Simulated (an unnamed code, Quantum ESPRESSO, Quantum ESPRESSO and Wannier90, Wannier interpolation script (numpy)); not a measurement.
## Berry curvature and Hall response of free-standing square Ni monolayer, spacing 2.629 A

Wanted: a Wannier model of free-standing square Ni monolayer, spacing 2.629 A with spin–orbit coupling, checked against the run, and its Hall response.

Program: Quantum ESPRESSO and Wannier90. Level of theory: PBE, plane waves, spinors with spin–orbit coupling; Wannier interpolation. Results are calculated unless marked as measured.

**1. The starting structure**

The cell holds 1 atom: 1 Ni. Its edges and angles: a = 2.629 Å, b = 2.629 Å, c = 14.000 Å, α = 90.0°, β = 90.0°, γ = 90.0°. model lattice. Vacuum lies along c.

Structure file:

```cif
data_structure
_symmetry_space_group_name_H-M 'P 1'
_symmetry_Int_Tables_number 1
_cell_length_a 2.6290
_cell_length_b 2.6290
_cell_length_c 14.0000
_cell_angle_alpha 90.000
_cell_angle_beta 90.000
_cell_angle_gamma 90.000
_cell_volume 96.76
loop_
_atom_site_label
_atom_site_type_symbol
_atom_site_fract_x
_atom_site_fract_y
_atom_site_fract_z
_atom_site_occupancy
Ni1 Ni 0.00000 0.00000 0.50000 1
```

 

**2. Self-consistent run**

Without spin–orbit coupling the anomalous Hall conductivity of a collinear magnet vanishes, so the run uses two-component states. It also sets the energy scale for the windows of the Wannier step. With the coupling on, the direction of the moments lowers the symmetry and decides which components may be finite.

Starting order: parallel moments, majority spin along (0.00, 0.00, 1.00).

scf.in reads:

```
&control
  calculation = 'scf', prefix = 'w', outdir = './tmp', pseudo_dir = './pseudo'
/
&system
  ibrav = 0, nat = 1, ntyp = 1
  ecutwfc = 83
  occupations = 'smearing', smearing = 'fd', degauss = 0.003675
  nbnd = 29
  noncolin = .true., lspinorb = .true.
  starting_magnetization(1) = 0.083, angle1(1) = 0.0000, angle2(1) = 0.0000
/
&electrons
  conv_thr = 1e-09, mixing_beta = 0.4, mixing_mode = 'TF', electron_maxstep = 100
/
CELL_PARAMETERS angstrom
 2.62900000 0.00000000 0.00000000
 0.00000000 2.62900000 0.00000000
 0.00000000 0.00000000 14.00000000
ATOMIC_SPECIES
 Ni 1.0 Ni.upf
ATOMIC_POSITIONS crystal
 Ni 0.00000000 0.00000000 0.50000000
K_POINTS automatic
 6 6 1 0 0 0
```

On the command line:

```console
$ OMP_NUM_THREADS=1 mpirun -n 2 pw.x -nk 2 -in scf.in > scf.out
```

What it wrote:

```text
[excerpt: banner, timings and solver notes left out]
Program PWSCF v.7.5 starts
     bravais-lattice index     =            0
     lattice parameter (alat)  =       4.9681  a.u.
     unit-cell volume          =     652.9889 (a.u.)^3
     number of atoms/cell      =            1
     number of atomic types    =            1
     number of electrons       =        18.00
     number of Kohn-Sham states=           29
     kinetic-energy cutoff     =      83.0000  Ry
     charge density cutoff     =     332.0000  Ry
     scf convergence threshold =      1.0E-09
     mixing beta               =       0.4000
     number of iterations used =            8  TF        mixing
     Exchange-correlation= PBE
                           (   1   4   3   4   0   0   0)
     Noncollinear calculation with spin-orbit
     celldm(1)=   4.968090  celldm(2)=   0.000000  celldm(3)=   0.000000
     celldm(4)=   0.000000  celldm(5)=   0.000000  celldm(6)=   0.000000
     crystal axes: (cart. coord. in units of alat)
               a(1) = (   1.000000   0.000000   0.000000 )
               a(2) = (   0.000000   1.000000   0.000000 )
               a(3) = (   0.000000   0.000000   5.325219 )
     reciprocal axes: (cart. coord. in units 2 pi/alat)
               b(1) = (  1.000000  0.000000  0.000000 )
[... cut ...]
     estimated scf accuracy    <       0.00000002 Ry
     total magnetization       =    -0.00    -0.00     1.15 Bohr mag/cell
     absolute magnetization    =     1.20 Bohr mag/cell
     iteration #100     ecut=    83.00 Ry     beta= 0.40
     total energy              =    -335.38288494 Ry
     estimated scf accuracy    <       0.00000002 Ry
     total magnetization       =    -0.00    -0.00     1.15 Bohr mag/cell
     absolute magnetization    =     1.20 Bohr mag/cell
     End of self-consistent calculation
     convergence NOT achieved after 100 iterations: stopping
     XML data file, charge density
     Called by init_run:
     Called by electrons:
     Called by c_bands:
     Called by *egterg:
     Called by h_psi:
                                        0.00s GPU  (    2549 calls)
     General routines
     Parallel routines
=------------------------------------------------------------------------------=
   JOB DONE.
=------------------------------------------------------------------------------=
=------------------------------------------------------------------------------=
   JOB DONE.
=------------------------------------------------------------------------------=
```

Wall time 5.5 min (2 MPI ranks of Arm Neoverse V2, shared host).

The run stopped without converging, so none of its numbers is a property of the system.

**3. Results**

* Hall conductivities: none obtained

**Reading.** The self-consistent run didn't converge, so no Wannier model was built.

[Logs and program files are shortened in this print: banners, set-up blocks, solver, clock and traceback lines can be left out without a mark of their own.]

[Logs are printed without paths, hosts, clocks, repeated set-up lines and the standing remarks that a program may print on its own settings, such as how far it seeks lower states.]

[Hosts, paths, dates, database ids (printed as entryN), source tags and the programs' standing remarks are cut or masked in the printed files.]

[Where a cell is said to come from a database of computed structures, the database is the Materials Project.]

[Lattice constants of own cells that a recipe calls measured were typed without a cited source.]
